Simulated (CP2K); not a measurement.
# Core excitations of chloroallene, part 2 of 3

Wanted: line positions and strengths at the Cl L₂,₃ and C K edges of chloroallene.

CP2K 2026.2; core excitations of chloroallene by linear-response TDDFT with core-valence separation.

So far. Step 2 (Geometry): The optimisation converged. Bond lengths (Å): C1–C2 1.309, C2–C3 1.308, C3–Cl4 1.751, C–H 1.089 to 1.093. Step 4 (GW2X correction, Cl L₂,₃ edge): The lowest line over the strength cut lies at 202.32 eV, against 198.69 eV (PBEh(45%), aug-pc-1).

## 5. C K edge, PBEh(45%), aug-pc-1

Level of this step: core excitations by linear-response TDDFT with core-valence separation, all-electron GAPW, PBEh(45%) (CP2K).

One atom of each bonding pattern is excited: C1 (bonded to C and 2 H), C2 (bonded to 2 C) and C3 (bonded to C, Cl and H).

Contents of run.inp:

```
&GLOBAL
  PROJECT mol
  RUN_TYPE ENERGY
  PRINT_LEVEL LOW
  PREFERRED_DIAG_LIBRARY SCALAPACK
&END GLOBAL
&FORCE_EVAL
  &DFT
    BASIS_SET_FILE_NAME EMSL_BASIS_SETS
    POTENTIAL_FILE_NAME POTENTIAL
    AUTO_BASIS RI_XAS MEDIUM
    CHARGE 0
    &MGRID
      CUTOFF 300
      REL_CUTOFF 50
      NGRIDS 5
    &END MGRID
    &QS
      METHOD GAPW
    &END QS
    &POISSON
      PERIODIC NONE
      PSOLVER WAVELET
    &END POISSON
    &SCF
      SCF_GUESS ATOMIC
      EPS_SCF 1.0E-07
      MAX_SCF 60
    &END SCF
    &XC
      &XC_FUNCTIONAL
        &HYB_GGA_XC_PBEH
          _BETA 0.45
        &END HYB_GGA_XC_PBEH
      &END XC_FUNCTIONAL
      &HF
        FRACTION 0.45
        &MEMORY
          MAX_MEMORY 4800
        &END MEMORY
      &END HF
    &END XC
    &XAS_TDP
      &DONOR_STATES
        DEFINE_EXCITED BY_INDEX
        ATOM_LIST 1 2 3
        STATE_TYPES 1s 1s 1s
        N_SEARCH 8
        LOCALIZE
      &END DONOR_STATES
      TAMM_DANCOFF T
      N_EXCITED 30
      GRID C 150 200
      &KERNEL
        RI_REGION 3
        &XC_FUNCTIONAL
          &HYB_GGA_XC_PBEH
            _BETA 0.45
          &END HYB_GGA_XC_PBEH
        &END XC_FUNCTIONAL
        &EXACT_EXCHANGE
          FRACTION 0.45
        &END EXACT_EXCHANGE
      &END KERNEL
    &END XAS_TDP
    &LOCALIZE
    &END LOCALIZE
  &END DFT
  &SUBSYS
    &CELL
      ABC 13 13 13
      PERIODIC NONE
    &END CELL
    &TOPOLOGY
      &CENTER_COORDINATES
      &END CENTER_COORDINATES
    &END TOPOLOGY
    &COORD
      C    -1.369794    0.023191    0.039387
      C    -0.064852   -0.063344   -0.012532
      C     1.237471   -0.169302   -0.068102
      Cl    2.312590    1.185711    0.204050
      H    -1.959868    0.264107   -0.848057
      H    -1.912883   -0.140022    0.973386
      H     1.757336   -1.100341   -0.288133
    &END COORD
    &KIND C
      BASIS_SET aug-pc-1
      POTENTIAL ALL
    &END KIND
    &KIND Cl
      BASIS_SET aug-pc-1
      POTENTIAL ALL
    &END KIND
    &KIND H
      BASIS_SET aug-pc-1
      POTENTIAL ALL
    &END KIND
  &END SUBSYS
&END FORCE_EVAL
```

Run with:

```sh
$ OMP_NUM_THREADS=2 cp2k.psmp -i run.inp -o run.out
```

Numbers of over 12 decimals in the logs are rounded to 6 here.

Log:

```text
 [... SCF ...]
 Total energy:                                              -575.973251
 [...]
  # Start of calculations for donor state of type 1s for atom   2 of kind C
    The following localized MO(s) have been associated with the donor state(s)
    based on the overlap with the components of a minimal STO basis:
                                             Spin   MO index     overlap(sum)
                                                1          3          0.99009
[...]
Mulliken population analysis retricted to the associated MO(s) yields:
                                                  Spin  MO index     charge
                                                     1         4      0.991
    Calculations done:
    First singlet XAS excitation energy (eV):                280.944942
  !===========================================================================!
  !     End of TDDFPT driven X-rays absorption spectroscopy calculations      !
  !===========================================================================!
 ENERGY| Total FORCE_EVAL ( QS ) energy [hartree]           -575.973251
```

It took 45 s on 2 threads of Arm Neoverse V2, shared host; peak memory 1.4 GiB.

123 basis functions. The leading line of an atom is its first one with 35 % of the strongest within 2.5 eV of its lowest line over the strength cut. The first lines with a strength over 0.0015, states within 0.01 eV together:

```
                      atom  energy (eV)  states  strength, one atom
  C1 (bonded to C and 2 H)       280.94       1              0.0509
                                 283.55       1              0.0043
                                 284.38       1              0.0033
                                 285.42       1              0.0129
                                 285.51       1              0.0039
                                 285.88       1              0.0047
                                 286.62       1              0.0029
        C2 (bonded to 2 C)       281.08       1              0.0514
                                 281.50       1              0.0586
                                 285.70       1              0.0031
                                 286.08       1              0.0036
                                 287.94       1              0.0018
                                 288.23       1              0.0016
                                 288.53       1              0.0030
C3 (bonded to C, Cl and H)       282.67       1              0.0522
                                 283.05       1              0.0331
                                 285.32       1              0.0073
                                 286.27       1              0.0096
                                 286.73       1              0.0109
                                 286.99       1              0.0023
                                 287.21       1              0.0040
```

On this uncorrected scale the thresholds (GW2X ionisation energy less its shift, from the run below) lie at C1 286.6, C2 286.8 and C3 287.7 eV; lines above them are discretised continuum.

Broadened with Gaussians of full width 0.5 eV, alike atoms added (oscillator strength per eV; rows of zeros left out):

```
E (eV)    sum     C1     C2     C3
280.25  0.001  0.000  0.000  0.000
280.50  0.013  0.011  0.002  0.000
280.75  0.092  0.063  0.030  0.000
281.00  0.189  0.092  0.097  0.000
281.25  0.158  0.034  0.123  0.000
281.50  0.126  0.003  0.123  0.000
281.75  0.057  0.000  0.057  0.000
282.00  0.008  0.000  0.007  0.001
282.25  0.014  0.000  0.000  0.014
282.50  0.073  0.000  0.000  0.073
282.75  0.115  0.000  0.000  0.115
283.00  0.090  0.000  0.000  0.090
283.25  0.045  0.003  0.000  0.042
283.50  0.014  0.008  0.000  0.007
283.75  0.006  0.005  0.000  0.000
284.00  0.002  0.002  0.000  0.000
284.25  0.005  0.005  0.000  0.000
284.50  0.005  0.005  0.000  0.000
284.75  0.002  0.001  0.001  0.000
285.00  0.009  0.004  0.001  0.004
285.25  0.035  0.021  0.001  0.013
285.50  0.045  0.032  0.004  0.009
285.75  0.029  0.019  0.008  0.003
286.00  0.026  0.009  0.008  0.008
286.25  0.031  0.006  0.006  0.020
286.50  0.035  0.009  0.004  0.022
286.75  0.045  0.018  0.003  0.025
287.00  0.046  0.026  0.002  0.018
287.25  0.044  0.030  0.002  0.011
287.50  0.037  0.027  0.002  0.008
287.75  0.026  0.010  0.004  0.011
288.00  0.030  0.004  0.007  0.018
288.25  0.030  0.003  0.010  0.018
288.50  0.028  0.002  0.013  0.013
288.75  0.026  0.002  0.010  0.014
289.00  0.019  0.005  0.004  0.010
289.25  0.014  0.007  0.001  0.006
289.50  0.012  0.006  0.003  0.004
289.75  0.015  0.008  0.005  0.002
290.00  0.043  0.038  0.003  0.002
290.25  0.076  0.064  0.005  0.008
290.50  0.062  0.034  0.008  0.021
290.75  0.045  0.013  0.009  0.022
291.00  0.062  0.012  0.021  0.029
291.25  0.061  0.011  0.025  0.025
```

## 6. GW2X correction, C K edge

Changed: GW2X switched on. The orbitals of the earlier run with this functional and basis are copied in, so most of the SCF is skipped.

run.inp, as its differences from that of step 5:

```diff
@@ -25,3 +25,3 @@
     &SCF
-      SCF_GUESS ATOMIC
+      SCF_GUESS RESTART
       EPS_SCF 1.0E-07
@@ -64,2 +64,4 @@
       &END KERNEL
+      &GW2X
+      &END GW2X
     &END XAS_TDP
```

Log:

```text
 [... SCF ...]
 Total energy:                                              -575.973251
 [...]
  # Start of calculations for donor state of type 1s for atom   2 of kind C
    The following localized MO(s) have been associated with the donor state(s)
    based on the overlap with the components of a minimal STO basis:
                                             Spin   MO index     overlap(sum)
                                                1          3          0.99009
[...]
4                        0.000005
      Final GW2X shift for this donor MO (eV):   5.794095
    Calculations done:
    First singlet XAS excitation energy (eV):                286.739040
    Ionization potentials for XPS (GW2X):                    292.350524
  !===========================================================================!
  !     End of TDDFPT driven X-rays absorption spectroscopy calculations      !
  !===========================================================================!
 ENERGY| Total FORCE_EVAL ( QS ) energy [hartree]           -574.730962
```

Wall time 18 s (2 threads); peak memory 1.4 GiB.

The closing ENERGY line (-574.731 Ha) differs from the SCF total energy (-575.973 Ha); it is printed after the GW2X step and isn't used here.

Against PBEh(45%) in aug-pc-1, the leading lines move by +5.80 eV (C1, to 286.74), +5.46 eV (C2, to 286.54) and +5.28 eV (C3, to 287.95).

```
atom  GW2X shift (eV)  core ionisation energy (eV)  leading line (eV)  term value (eV)
  C1             5.79                       292.35             286.74             5.61
  C2             5.46                       292.26             286.54             5.72
  C3             5.28                       292.95             287.95             5.00
```

## 7. Another functional, Cl L₂,₃ edge

Changed: functional from PBEh(45%) to PBEh(60%).

Contents of run.inp:

```
&GLOBAL
  PROJECT mol
  RUN_TYPE ENERGY
  PRINT_LEVEL LOW
  PREFERRED_DIAG_LIBRARY SCALAPACK
&END GLOBAL
&FORCE_EVAL
  &DFT
    BASIS_SET_FILE_NAME EMSL_BASIS_SETS
    POTENTIAL_FILE_NAME POTENTIAL
    AUTO_BASIS RI_XAS MEDIUM
    CHARGE 0
    &MGRID
      CUTOFF 300
      REL_CUTOFF 50
      NGRIDS 5
    &END MGRID
    &QS
      METHOD GAPW
    &END QS
    &POISSON
      PERIODIC NONE
      PSOLVER WAVELET
    &END POISSON
    &SCF
      SCF_GUESS ATOMIC
      EPS_SCF 1.0E-07
      MAX_SCF 60
    &END SCF
    &RELATIVISTIC
      METHOD ZORA
      ZORA_TYPE MP
      TRANSFORMATION ATOM
    &END RELATIVISTIC
    &XC
      &XC_FUNCTIONAL
        &HYB_GGA_XC_PBEH
          _BETA 0.60
        &END HYB_GGA_XC_PBEH
      &END XC_FUNCTIONAL
      &HF
        FRACTION 0.6
        &MEMORY
          MAX_MEMORY 4800
        &END MEMORY
      &END HF
    &END XC
    &XAS_TDP
      &DONOR_STATES
        DEFINE_EXCITED BY_INDEX
        ATOM_LIST 4
        STATE_TYPES 2p
        N_SEARCH 8
        LOCALIZE
      &END DONOR_STATES
      TAMM_DANCOFF T
      N_EXCITED 16
      EXCITATIONS RCS_SINGLET
      EXCITATIONS RCS_TRIPLET
      SOC
      GRID Cl 150 200
      &KERNEL
        RI_REGION 3
        &XC_FUNCTIONAL
          &HYB_GGA_XC_PBEH
            _BETA 0.60
          &END HYB_GGA_XC_PBEH
        &END XC_FUNCTIONAL
        &EXACT_EXCHANGE
          FRACTION 0.6
        &END EXACT_EXCHANGE
      &END KERNEL
    &END XAS_TDP
    &LOCALIZE
    &END LOCALIZE
  &END DFT
  &SUBSYS
    &CELL
      ABC 13 13 13
      PERIODIC NONE
    &END CELL
    &TOPOLOGY
      &CENTER_COORDINATES
      &END CENTER_COORDINATES
    &END TOPOLOGY
    &COORD
      C    -1.369794    0.023191    0.039387
      C    -0.064852   -0.063344   -0.012532
      C     1.237471   -0.169302   -0.068102
      Cl    2.312590    1.185711    0.204050
      H    -1.959868    0.264107   -0.848057
      H    -1.912883   -0.140022    0.973386
      H     1.757336   -1.100341   -0.288133
    &END COORD
    &KIND C
      BASIS_SET aug-pc-1
      POTENTIAL ALL
    &END KIND
    &KIND Cl
      BASIS_SET aug-pc-1
      POTENTIAL ALL
    &END KIND
    &KIND H
      BASIS_SET aug-pc-1
      POTENTIAL ALL
    &END KIND
  &END SUBSYS
&END FORCE_EVAL
```

Log:

```text
 [... SCF ...]
 Total energy:                                              -578.086153
 [...]
  # Start of calculations for donor state of type 2p for atom   4 of kind Cl
    The following localized MO(s) have been associated with the donor state(s)
    based on the overlap with the components of a minimal STO basis:
                                             Spin   MO index     overlap(sum)
                                                1          6          1.53913
[...]
1         8      1.001
    Calculations done:
    First singlet XAS excitation energy (eV):                202.466962
    First triplet XAS excitation energy (eV):                202.150008
    First SOC XAS excitation energy (eV):                    201.647152
  !===========================================================================!
  !     End of TDDFPT driven X-rays absorption spectroscopy calculations      !
  !===========================================================================!
 ENERGY| Total FORCE_EVAL ( QS ) energy [hartree]           -578.086153
```

Wall time 44 s (2 threads); peak memory 1.4 GiB; 72 s of CPU time.

The lowest line over the strength cut lies at 201.84 eV, against 198.69 eV (PBEh(45%), aug-pc-1).

## 8. Another functional, C K edge

Changed: functional from PBEh(45%) to PBE.

run.inp, as its differences from that of step 5:

```diff
@@ -31,12 +31,5 @@
       &XC_FUNCTIONAL
-        &HYB_GGA_XC_PBEH
-          _BETA 0.45
-        &END HYB_GGA_XC_PBEH
+        &PBE
+        &END PBE
       &END XC_FUNCTIONAL
-      &HF
-        FRACTION 0.45
-        &MEMORY
-          MAX_MEMORY 4800
-        &END MEMORY
-      &END HF
     &END XC
@@ -56,9 +49,5 @@
         &XC_FUNCTIONAL
-          &HYB_GGA_XC_PBEH
-            _BETA 0.45
-          &END HYB_GGA_XC_PBEH
+          &PBE
+          &END PBE
         &END XC_FUNCTIONAL
-        &EXACT_EXCHANGE
-          FRACTION 0.45
-        &END EXACT_EXCHANGE
       &END KERNEL
```

Log:

```text
 [... SCF ...]
 Total energy:                                              -575.902539
 [...]
  # Start of calculations for donor state of type 1s for atom   2 of kind C
    The following localized MO(s) have been associated with the donor state(s)
    based on the overlap with the components of a minimal STO basis:
                                             Spin   MO index     overlap(sum)
                                                1          3          0.98620
[...]
Mulliken population analysis retricted to the associated MO(s) yields:
                                                  Spin  MO index     charge
                                                     1         4      0.987
    Calculations done:
    First singlet XAS excitation energy (eV):                268.124496
  !===========================================================================!
  !     End of TDDFPT driven X-rays absorption spectroscopy calculations      !
  !===========================================================================!
 ENERGY| Total FORCE_EVAL ( QS ) energy [hartree]           -575.902539
```

It took 44 s on 2 threads; peak memory 1.2 GiB.

Against PBEh(45%) in aug-pc-1, the leading lines move by -12.82 eV (C1, to 268.12) and -12.87 eV (C2, to 268.21); the strength of C1's goes from 0.0509 to 0.0234. For C3 the rule picks another line of the list in the two runs, so no shift is given. The next line of C1 over the strength cut lies 2.20 eV higher, against 2.61.

(Part 2 of 3 ends here.)

[Banner, clock and machine lines of the logs are left out without a mark of their own.]

[Logs are printed without paths, hosts, clocks, repeated set-up lines and the standing remarks that a program may print on its own settings, such as how far it seeks lower states.]

[Hosts, paths, dates, database ids (printed as entryN), source tags and the programs' standing remarks are cut or masked in the printed files.]
